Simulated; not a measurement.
**Tc(0001) / 1 layer Pt(111) / Tc(0001): conductance against the span of the density's k-mesh**

Aim: how far does the span of the density's k-mesh move the conductance of Tc(0001) / 1 layer Pt(111) / Tc(0001), and what does each rung cost?

Program: an electronic-structure code. Level of theory: plane-wave DFT, PBE, PAW files; ballistic transport by layer matching (Landauer), zero bias. Results are calculated unless marked as measured.

## Step 1: The starting structure

The cell holds 9 atoms: 8 Tc and 1 Pt. Cell: a = 2.740 Å, b = 2.740 Å, c = 19.974 Å, α = 93.9°, β = 86.1°, γ = 120.0°. It derives from Tc and Pt. Regions: lead, 8 atoms (8 Tc); films, 1 atom (1 Pt). The structure is stacked along c, and the current runs across the ab planes.

## Step 2: Rung 1

This rung of a ladder sets the span of the density's k-mesh to 8 Å, coarser than advised. Energies from -0.27 to 0.27 eV in steps of 0.036 eV cover the slope of the Fermi function at 300 K, so the program can form a conductance.

Input file input.yaml:

```yaml
crystal:
  lattice:
    - [2.74, 0.0, 0.0]
    - [-1.37, 2.3729096064, 0.0]
    - [1.37, -0.7909698688, 19.9113408538]
  atoms:
    - { symbol: Tc, position: [0.3149267377, 0.6850732623, 0.055219787] }
    - { symbol: Tc, position: [0.6114468797, 0.3885531203, 0.1656593609] }
    - { symbol: Tc, position: [0.2413003551, 0.7586996449, 0.2760989348] }
    - { symbol: Tc, position: [0.5378204971, 0.4621795029, 0.3865385087] }
    - { symbol: Pt, position: [0.8333333333, 0.1666666667, 0.5] }
    - { symbol: Tc, position: [0.4621795029, 0.5378204971, 0.6134614913] }
    - { symbol: Tc, position: [0.7586996449, 0.2413003551, 0.7239010652] }
    - { symbol: Tc, position: [0.3885531203, 0.6114468797, 0.8343406391] }
    - { symbol: Tc, position: [0.6850732623, 0.3149267377, 0.944780213] }
kpoints:
  mp_grid: { grid: [4, 4, 1] }
hamiltonian:
  xc: pbe
scf:
  occupations: { method: fermi_dirac, width: 0.1 }
output:
  transmission:
    leads: [[0, 2]]
    kmesh: [20, 20]
    e_range: [-0.27, 0.27]
    de: 0.036
```

Run with:

```console
$ dft run input.yaml --threads 4 --pin off --max-ram 8192MiB --backend cpu --events-out ev --progress --plain --runs-dir out
```

Numbers of over 12 decimals in the logs are rounded to 6 here.

What it wrote:

```text
Warning: crystal.symmetry: narrowed to the stabiliser of the k-point mesh — unitary ops 6 → 2; excluded 4 operations that carry a point of the 4×4×1 mesh (shift [0, 0, 0]) off the mesh (the run samples exactly the mesh kpoints.mp_grid names, as under crystal.symmetry.detect: false, and its converged state has the mesh's symmetry, not the crystal's; ε∞, the Born charges and the force constants of a linear response (`dielectric:` by the response, `phonons.method: dfpt`) are averaged over those of the crystal's operations that the state keeps within a tolerance, where `mesh_tensors`, `unaveraged_element` or `gamma_mean_max_change_ev_ang2` stands beside them; [rest of the remark cut]
Engine: dft, x86_64-unknown-linux-gnu
Pseudopotentials: kind: paw
Pseudopotential: Tc, paw, valence charge 15, recommended cutoff 500 eV (normal), Tc.paw
Pseudopotential: Pt, paw, valence charge 18, recommended cutoff 420 eV (normal), Pt.paw
Functional definition: PBE
  parameter kappa = 0.804
  parameter beta = 0.066725
  exchange = pbe_x(kappa = kappa, mu = beta*pi^2/3)
  correlation = pbe_c(beta = beta)
Crystal: 9 atoms, lattice volume = 129.459 Å³
Basis set: ecut = 500 eV, 3199 PW (Γ)
Bands: 83, of which v1, the nominal top of the filled ones, is band 69 counted from 1 (68 counted from 0)
Symmetry: 2 space group operations
k-points: 7 of 16 (time reversal used)
Non-local potential: Tc, projectors of the file, l = 0: 3, l = 1: 3, l = 2: 2, l = 3: 2
Non-local potential: Pt, projectors of the file, l = 0: 3, l = 1: 2, l = 2: 2, l = 3: 1
PAW form: soft (Blöchl's): semilocal exchange-correlation on the pseudo side does not see the compensation charge
PAW one-centre angular grid: Tc, 590 points (default); XC on 64 Gauss nodes
PAW one-centre angular grid: Pt, 590 points (default); XC on 64 Gauss nodes
Initial density: superposition of atomic densities (chi_scale 0.1, normalization cell, long waves of neutral atoms (reshape's long-wave potential 6.00 eV rms, cloud 2.83 Å wide))
Initial wavefunctions: pseudopotential atomic-orbital guess
Functional: x = pbe(κ = 0.804, μ = 0.219515), c = pbe(β = 0.066725)
SCF iter   1: F=—  HF=-55742.642909 eV  |F-HF|=—  |Δ(HF+E_count)|=         —  Δρ=2.98e-1  dr2=1.79e3  ethr=3.10e-3  ⟨swp⟩=4.9  Hψ=1764  notcnv=0
preconditioner: auto → Kerker (q_TF=auto, 2.758 Å⁻¹)  [metal: Δε(μ)=0.157 eV  Ē_g=5.249 eV  σ=0.100 eV  W_gap=0.34  n_scr=46 (ndim 8)  ℏωp=26.5 eV  f_vac=0.000  D(μ)=8.33/eV (n_scr^D=104)]
SCF iter   2: F=—  HF=-55710.392793 eV  |F-HF|=—  |Δ(HF+E_count)|=    3.23e1  Δρ=5.97e-2  dr2=1.01e2  ethr=3.10e-3  ⟨swp⟩=4.3  Hψ=1473  notcnv=0  defer=4
SCF iter   3: F=—  HF=-55708.455847 eV  |F-HF|=—  |Δ(HF+E_count)|=    1.94e0  Δρ=2.60e-2  dr2=1.95e1  ethr=3.10e-3  ⟨swp⟩=3.0  Hψ=979  notcnv=0  defer=2
SCF iter   4: F=—  HF=-55707.831953 eV  |F-HF|=—  |Δ(HF+E_count)|=   6.24e-1  Δρ=1.70e-2  dr2=5.23e-1  ethr=3.10e-3  ⟨swp⟩=2.9  Hψ=1119  notcnv=0  defer=2
SCF iter   5: F=—  HF=-55707.767468 eV  |F-HF|=—  |Δ(HF+E_count)|=   6.45e-2  Δρ=3.13e-3  dr2=9.53e-3  ethr=3.79e-4  ⟨swp⟩=2.1  Hψ=1046  notcnv=0  defer=2
SCF iter   6: F=—  HF=-55707.767183 eV  |F-HF|=—  |Δ(HF+E_count)|=   2.85e-4  Δρ=1.01e-3  dr2=1.86e-3  ethr=6.91e-6  ⟨swp⟩=2.1  Hψ=880  notcnv=0  defer=2
SCF iter   7: F=—  HF=-55707.766950 eV  |F-HF|=—  |Δ(HF+E_count)|=   2.33e-4  Δρ=2.94e-4  dr2=1.34e-3  ethr=1.35e-6  ⟨swp⟩=2.0  Hψ=767  notcnv=0  defer=2
SCF iter   8: F=—  HF=-55707.766913 eV  |F-HF|=—  |Δ(HF+E_count)|=   3.71e-5  Δρ=8.53e-5  dr2=1.04e-4  ethr=9.71e-7  ⟨swp⟩=1.0  Hψ=577  notcnv=0  defer=2
SCF iter   9: F=—  HF=-55707.766919 eV  |F-HF|=—  |Δ(HF+E_count)|=   6.16e-6  Δρ=2.01e-5  dr2=8.44e-6  ethr=7.54e-8  ⟨swp⟩=1.3  Hψ=579  notcnv=0  defer=2
SCF iter  10: F=—  HF=-55707.766928 eV  |F-HF|=—  |Δ(HF+E_count)|=   8.94e-6  Δρ=6.23e-6  dr2=2.72e-7  ethr=6.12e-9  ⟨swp⟩=1.3  Hψ=589  notcnv=0  defer=2
SCF iter  11: F=-55707.766928 eV  HF=-55707.766928 eV  |F-HF|=2.77e-9  |Δ(HF+E_count)|=   3.71e-9  Δρ=9.52e-7  dr2=3.40e-9  ethr=7.25e-11  ⟨swp⟩=7.9  Hψ=1501  notcnv=0
SCF 1 converged in 11 iterations: F = -55707.766928 eV  dr2 = 3.40e-9
  greatest PAW one-centre occupation: 1.000 electrons in one spin orbital (limit 2), on the Pt atom at site 4 (counted from 0), in its partial waves of l = 0
transmission: 404 of 3996 steps passed
transmission: 800 of 3996 steps passed
[...]
transmission: 3996 of 3996 steps passed
SCF converged after 11 iterations
Free energy (F): -55707.766928 eV
Harris-Foulkes:  -55707.766928 eV  (|F-HF|=2.77e-9)
Internal energy: -55707.467107 eV  (E = F + TS)
E sigma→0 (E₀):  -55707.617018 eV
Entropy (-TS):   -0.299821 eV (-33.313 meV/atom)
Fermi energy:    22.667173 eV
--- Per-component energies (eV) ---
  E_band       = -517.651065
  E_kinetic    = 5629.274799
  E_local      = -11126.455123  (includes V_loc(G=0)·N_el)
  E_nonlocal   = 2487.823509
  E_hartree    = 3204.176533
  E_xc         = -2179.787561
  E_vxc        = -2665.298321  (∫ρ·V_xc dr)
  E_paw        = -35680.094574  (= ΣΔE_a)
  E_vpaw       = -1251.349142  (= ΣTr[D̂ρ^β])
  E_aug_tail   = -0.000100  (compensation charges beyond the density's cutoff)
  E_ewald      = -18042.404591
  E_smearing   = -0.299821  (= −TS)
  E_closure    = -0.000000  (closes the sum)
  Σ components = -55707.766928   (vs F -55707.766928, Δ=0.00e0)
--- Band table (eV; the first three rows and the last of 7) ---
  k-point 0: bands = [... 65 lower, 21.3235, 21.3565, 21.5754, 21.6499, 21.6500, 21.7417, 21.7427, 22.6474, ... 10 higher]
  k-point 1: bands = [... 65 lower, 21.8667, 21.8873, 22.0302, 22.1675, 22.5219, 22.5772, 22.8314, 22.9465, ... 10 higher]
  k-point 2: bands = [... 65 lower, 22.9506, 23.4897, 23.7508, 23.9431, 24.0082, 24.9517, 25.1091, 25.2862, ... 10 higher]
  k-point 6: bands = [... 65 lower, 22.8329, 23.1061, 23.9154, 24.0330, 24.3534, 24.8209, 24.8828, 25.2214, ... 10 higher]
--- Transmission ---
  basis      : 61 plane waves across, 36 finite elements along
  points     : 111, standing for a mesh of 20 x 20
  filling    : by the input's occupations and mesh, since the crystals that have channels conduct as metals do. If one of these is a semiconductor, that mesh has misplaced its level
  energies   : 16 from -0.270000 to 0.270000 eV about the Fermi level, 0.036000 eV apart; the leads are filled to 0.000000 eV, and channels, transmission and decay are at 0.018000 eV
  crystal 0  : Tc2, at the sites [0, 2], period 4.3980 Å, over 17.59 Å; its Hamiltonian steps by up to 39.3 meV: too much for a lead, lay more layers or, if its atoms are ordered, name the step of that order
    offset         : up to 0.0000 Å between an atom of the period and one for which it stands
    filled         : 98.1 meV over the level at which it is neutral
    channels       : 1.410000e0 a spin
    conductance    : 1.6805e15 S/m² at 300 K; may be off by some 0.0 % by where its bands' edges are placed, 7.8 % from the k-mesh, 0.1 % from the distance to neutral
  junction   : crystal 0 to crystal 0, 0.00 to 15.51 Å
    transmission   : 6.205590e-1 a spin
    conductance    : 7.6192e14 S/m² at 300 K (7.6772e14 on every other point, 7.5811e14 on every other energy)
    error estimate : 0.5 % from the energy spacing and 0.7 % from band edges of the leads and from resonances (wavevectors taken as independent; lower de), 10.8 % from the k-mesh, 26.3 % from the steps of its leads' Hamiltonians or their offsets (lay more layers), 2.4 % from the distance to neutral
    resistance     : 7.1778e-4 Ω µm² beyond half of each lead's own
```

Run time: 77 s. Hardware: 4 threads of Intel Xeon Platinum 8488C (Sapphire Rapids), shared host; peak memory 0.61 GiB; 3.7 min of CPU time.

The run finished; it serves as a test, and its numbers are not taken as the result.

## Step 3: Rung 2

This rung of a ladder sets the span of the density's k-mesh to 12 Å, coarser than advised.

Changes to input.yaml since step 2:

```diff
@@ -16,3 +16,3 @@
 kpoints:
-  mp_grid: { grid: [4, 4, 1] }
+  mp_grid: { grid: [6, 6, 1] }
 hamiltonian:
```

What it wrote:

```text
[...]
Crystal: 9 atoms, lattice volume = 129.459 Å³
Basis set: ecut = 500 eV, 3199 PW (Γ)
Bands: 83, of which v1, the nominal top of the filled ones, is band 69 counted from 1 (68 counted from 0)
Symmetry: 2 space group operations
k-points: 13 of 36 (time reversal used)
[...]
SCF iter   1: F=—  HF=-55742.201462 eV  |F-HF|=—  |Δ(HF+E_count)|=         —  Δρ=2.94e-1  dr2=1.61e3  ethr=3.10e-3  ⟨swp⟩=5.0  Hψ=3354  notcnv=0
[...]
SCF iter  10: F=-55707.723528 eV  HF=-55707.723528 eV  |F-HF|=4.16e-8  |Δ(HF+E_count)|=   7.48e-8  Δρ=3.22e-6  dr2=4.65e-8  ethr=7.25e-11  ⟨swp⟩=8.0  Hψ=3659  notcnv=0
SCF 1 converged in 10 iterations: F = -55707.723528 eV  dr2 = 4.65e-8
[...]
transmission: 404 of 3996 steps passed
transmission: 800 of 3996 steps passed
[...]
transmission: 3996 of 3996 steps passed
SCF converged after 10 iterations
Free energy (F): -55707.723528 eV
[...]
Internal energy: -55707.396184 eV  (E = F + TS)
E sigma→0 (E₀):  -55707.559856 eV
Entropy (-TS):   -0.327344 eV (-36.372 meV/atom)
Fermi energy:    22.571809 eV
[...]
--- Band table (eV; the first three rows and the last of 13) ---
  k-point 0: bands = [... 65 lower, 21.3087, 21.3619, 21.5685, 21.6629, 21.6631, 21.7189, 21.7189, 22.6476, ... 10 higher]
  k-point 1: bands = [... 65 lower, 21.6068, 21.6797, 21.6891, 21.8670, 21.9189, 21.9734, 22.1171, 22.1555, ... 10 higher]
  k-point 2: bands = [... 65 lower, 22.3159, 22.3935, 22.5248, 22.5849, 23.1816, 23.4832, 23.5932, 24.0636, ... 10 higher]
  k-point 12: bands = [... 65 lower, 22.8262, 23.1035, 23.9097, 24.0405, 24.3405, 24.8111, 24.8762, 25.2145, ... 10 higher]
--- Transmission ---
  basis      : 61 plane waves across, 36 finite elements along
  points     : 111, standing for a mesh of 20 x 20
[...]
filled         : 13.2 meV under the level at which it is neutral
    channels       : 1.365000e0 a spin
[...]
slowest decay  : 0.0305 /Å at (0.1500, 0.1000)
  junction   : crystal 0 to crystal 0, 0.00 to 15.51 Å
    transmission   : 6.142175e-1 a spin
[...]
resistance     : 7.8499e-4 Ω µm² beyond half of each lead's own
```

It took 86 s on 4 threads; peak memory 0.68 GiB.

The run finished; it serves as a test, and its numbers are not taken as the result.

## Step 4: Rung 3

This rung of a ladder sets the span of the density's k-mesh to 18 Å.

Changes to input.yaml since step 3:

```diff
@@ -16,3 +16,3 @@
 kpoints:
-  mp_grid: { grid: [6, 6, 1] }
+  mp_grid: { grid: [8, 8, 1] }
 hamiltonian:
```

What it wrote:

```text
[...]
Crystal: 9 atoms, lattice volume = 129.459 Å³
Basis set: ecut = 500 eV, 3199 PW (Γ)
Bands: 83, of which v1, the nominal top of the filled ones, is band 69 counted from 1 (68 counted from 0)
Symmetry: 2 space group operations
k-points: 21 of 64 (time reversal used)
[...]
SCF iter   1: F=—  HF=-55742.285438 eV  |F-HF|=—  |Δ(HF+E_count)|=         —  Δρ=2.96e-1  dr2=1.74e3  ethr=3.10e-3  ⟨swp⟩=5.0  Hψ=5422  notcnv=0
[...]
SCF iter  10: F=-55707.713312 eV  HF=-55707.713312 eV  |F-HF|=3.70e-8  |Δ(HF+E_count)|=   2.51e-8  Δρ=2.92e-6  dr2=4.02e-8  ethr=7.25e-11  ⟨swp⟩=7.1  Hψ=5175  notcnv=0
SCF 1 converged in 10 iterations: F = -55707.713312 eV  dr2 = 4.02e-8
[...]
transmission: 404 of 3996 steps passed
transmission: 800 of 3996 steps passed
[...]
transmission: 3996 of 3996 steps passed
SCF converged after 10 iterations
Free energy (F): -55707.713312 eV
[...]
Internal energy: -55707.409800 eV  (E = F + TS)
E sigma→0 (E₀):  -55707.561556 eV
Entropy (-TS):   -0.303513 eV (-33.724 meV/atom)
Fermi energy:    22.618909 eV
[...]
--- Band table (eV; the first three rows and the last of 21) ---
  k-point 0: bands = [... 65 lower, 21.3095, 21.3691, 21.5751, 21.6438, 21.6445, 21.7204, 21.7204, 22.6543, ... 10 higher]
  k-point 1: bands = [... 65 lower, 21.4727, 21.5522, 21.5987, 21.6780, 21.7493, 21.9467, 22.0082, 22.1369, ... 10 higher]
  k-point 2: bands = [... 65 lower, 21.8536, 21.8850, 22.0273, 22.1617, 22.5091, 22.5606, 22.8179, 22.9270, ... 10 higher]
  k-point 20: bands = [... 65 lower, 22.8370, 23.1060, 23.9173, 24.0410, 24.3492, 24.8118, 24.8808, 25.2325, ... 10 higher]
--- Transmission ---
  basis      : 61 plane waves across, 36 finite elements along
  points     : 111, standing for a mesh of 20 x 20
[...]
filled         : 42.8 meV over the level at which it is neutral
    channels       : 1.390000e0 a spin
[...]
slowest decay  : 0.0007 /Å at (0.3000, 0.1000)
  junction   : crystal 0 to crystal 0, 0.00 to 15.51 Å
    transmission   : 6.564380e-1 a spin
[...]
resistance     : 7.1432e-4 Ω µm² beyond half of each lead's own
```

Wall time 86 s (4 threads); peak memory 0.76 GiB.

Numbers from this step:

```
free energy                                                                : -55707.7133 eV
energy at zero smearing                                                    : -55707.5616 eV
Fermi energy                                                               : 22.62 eV
cell area                                                                  : 6.502 Å²
step of the lead's potential                                               : 50.4 meV
ballistic conductance of the lead                                          : 1.66e15 S/m²
estimated errors of the lead's conductance                                 : 0, 7.2, 1.1 % (band edges, k-mesh, distance from neutral)
lead conductance per cell                                                  : 1.392 G₀
conductance of the junction                                                : 7.60e14 S/m²
junction conductance per cell                                              : 0.6373 G₀
estimated errors of the junction's conductance                             : 0.5, 0.7, 10.9, 32.5, 2.2 % (energy step, band edges, k-mesh, leads' steps, distance from neutral)
area resistance that the stack adds (contact term taken off, spin by spin) : 0.7143 fΩ m²
```

Per spin. The transmission, zone mean by energy, zero at the Fermi level:

```
energy (eV)  transmission, zone mean
     -0.270                    0.660
     -0.234                    0.680
     -0.198                    0.683
     -0.162                    0.683
     -0.126                    0.629
     -0.090                    0.592
     -0.054                    0.591
     -0.018                    0.661
      0.018                    0.656
      0.054                    0.621
      0.090                    0.636
      0.126                    0.624
      0.162                    0.677
      0.198                    0.688
      0.234                    0.677
      0.270                    0.667
```

The lead's potential steps by 50 meV from period to period, which the log calls too much for a lead. The program estimates the junction's conductance to 11 % from the k-mesh, 2.2 % from the leads' distance from neutral and 32 % from their steps; more lead layers would test the latter.

## Step 5: Rung 4

This rung of a ladder sets the span of the density's k-mesh to 27 Å.

Changes to input.yaml since step 4:

```diff
@@ -16,3 +16,3 @@
 kpoints:
-  mp_grid: { grid: [8, 8, 1] }
+  mp_grid: { grid: [12, 12, 2] }
 hamiltonian:
```

What it wrote:

```text
[...]
Crystal: 9 atoms, lattice volume = 129.459 Å³
Basis set: ecut = 500 eV, 3199 PW (Γ)
Bands: 83, of which v1, the nominal top of the filled ones, is band 69 counted from 1 (68 counted from 0)
Symmetry: 2 space group operations
k-points: 86 of 288 (time reversal used)
[...]
--- Transmission ---
  basis      : 61 plane waves across, 36 finite elements along
  points     : 111, standing for a mesh of 20 x 20
[...]
filled         : 21.8 meV over the level at which it is neutral
    channels       : 1.365000e0 a spin
[...]
slowest decay  : 0.0141 /Å at (0.1500, 0.1000)
  junction   : crystal 0 to crystal 0, 0.00 to 15.51 Å
    transmission   : 6.614106e-1 a spin
[...]
resistance     : 7.2965e-4 Ω µm² beyond half of each lead's own
[key lines of the parts left out:]
SCF converged after 10 iterations
Free energy (F): -55707.707247 eV
Fermi energy:    22.603365 eV
```

It took 1.7 min on 4 threads; peak memory 1.2 GiB.

This step gave:

- free energy: -55707.7072 eV
- energy at zero smearing: -55707.5492 eV
- Fermi energy: 22.60 eV
- step of the lead's potential: 53.9 meV
- estimated errors of the lead's conductance: 0, 6.7, 1.1 % (band edges, k-mesh, distance from neutral)
- lead conductance per cell: 1.396 G₀
- conductance of the junction: 7.51e14 S/m²
- junction conductance per cell: 0.6303 G₀
- estimated errors of the junction's conductance: 0.4, 0.8, 10.8, 32.1, 0.9 % (energy step, band edges, k-mesh, leads' steps, distance from neutral)
- area resistance that the stack adds (contact term taken off, spin by spin): 0.7297 fΩ m²

The conductance of the junction is 7.5e14 S/m², 1.1 % under the 7.6e14 S/m² of the last finished run, within the error estimates, leads' steps apart, of 11 and 11 %. The estimate from the leads' steps, 32 %, is larger still.

## Step 6: Rung 5

This rung of a ladder sets the span of the density's k-mesh to 40 Å.

Changes to input.yaml since step 5:

```diff
@@ -16,3 +16,3 @@
 kpoints:
-  mp_grid: { grid: [12, 12, 2] }
+  mp_grid: { grid: [17, 17, 3] }
 hamiltonian:
```

What it wrote:

```text
[...]
Crystal: 9 atoms, lattice volume = 129.459 Å³
Basis set: ecut = 500 eV, 3199 PW (Γ)
Bands: 83, of which v1, the nominal top of the filled ones, is band 69 counted from 1 (68 counted from 0)
Symmetry: 2 space group operations
k-points: 234 of 867 (time reversal used)
[...]
--- Transmission ---
  basis      : 61 plane waves across, 36 finite elements along
  points     : 111, standing for a mesh of 20 x 20
[...]
filled         : 19.5 meV over the level at which it is neutral
    channels       : 1.365000e0 a spin
[...]
slowest decay  : 0.0157 /Å at (0.1500, 0.1000)
  junction   : crystal 0 to crystal 0, 0.00 to 15.51 Å
    transmission   : 6.653456e-1 a spin
[...]
resistance     : 7.3249e-4 Ω µm² beyond half of each lead's own
[key lines of the parts left out:]
SCF converged after 10 iterations
Free energy (F): -55707.729045 eV
Fermi energy:    22.600836 eV
```

It took 2.5 min on 4 threads; peak memory 2.3 GiB; 8.6 min of CPU time.

This step gave:

- free energy: -55707.7290 eV
- energy at zero smearing: -55707.5795 eV
- step of the lead's potential: 53.6 meV
- ballistic conductance of the lead: 1.67e15 S/m²
- estimated errors of the lead's conductance: 0, 6.6, 1.1 % (band edges, k-mesh, distance from neutral)
- lead conductance per cell: 1.397 G₀
- conductance of the junction: 7.50e14 S/m²
- junction conductance per cell: 0.6296 G₀
- estimated errors of the junction's conductance: 0.4, 0.5, 10.7, 33.5, 0.8 % (energy step, band edges, k-mesh, leads' steps, distance from neutral)
- area resistance that the stack adds (contact term taken off, spin by spin): 0.7325 fΩ m²

The conductance of the junction is 7.5e14 S/m², 0.11 % under the 7.5e14 S/m² of the last finished run, within the error estimates, leads' steps apart, of 11 and 11 %. The estimate from the leads' steps, 34 %, is larger still.

[end of part 1 of 2]

[Logs are printed without paths, hosts, clocks, repeated set-up lines and the standing remarks that a program may print on its own settings, such as how far it seeks lower states.]

[Hosts, paths, dates, database ids (printed as entryN), source tags and the programs' standing remarks are cut or masked in the printed files.]
